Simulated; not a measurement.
Computed results, one entry a study.

```yaml
crystal:
  lattice:
    - [3.677, 0.0, 0.0]
    - [0.0, 3.677, 0.0]
    - [0.0, 0.0, 3.677]
  atoms:
    - { symbol: Ga, position: [0.0, 0.0, 0.0] }
    - { symbol: Be, position: [0.5, 0.5, 0.0] }
    - { symbol: Be, position: [0.5, 0.0, 0.5] }
    - { symbol: Be, position: [0.0, 0.5, 0.5] }
kpoints:
  mp_grid: { grid: [7, 7, 7] }
scf:
  occupations: { method: fermi_dirac, width: 0.05 }
hamiltonian:
  xc: pbesol
  pseudopotentials: { kind: paw, paw: { folder: soft_1 }, xc_functional: pbe }
relax:
  f_tol: 0.015
  max_steps: 70
  cell: {}
output:
  forces: true
  stress: true
# title: A hypothetical structure for Be3Ga
# method: DFT, PBEsol, plane-wave PAW, files of the set soft_1, scalar-relativistic, no spin, cell and ions relaxed at zero pressure; PAW set soft_1
# program: unnamed code
# settings: cutoff 420 eV, 7×7×7 k-mesh, Fermi-Dirac occupations, smearing width 0.05 eV, PAW set soft 1
# cost: 1 run, 2 s in all on 4 threads of Arm Neoverse V1, shared host (the runs of this entry)
# space group, relaxed: Pm-3m
# conventional cell: a = 3.446, b = 3.446, c = 3.446 Å; α = 90.0°, β = 90.0°, γ = 90.0°
# volume per atom: 10.23 Å³ (guess 12.43)
```

[Logs are printed without paths, hosts, clocks, repeated set-up lines and the standing remarks that a program may print on its own settings, such as how far it seeks lower states.]

[Hosts, paths, dates, database ids (printed as entryN), source tags and the programs' standing remarks are cut or masked in the printed files.]
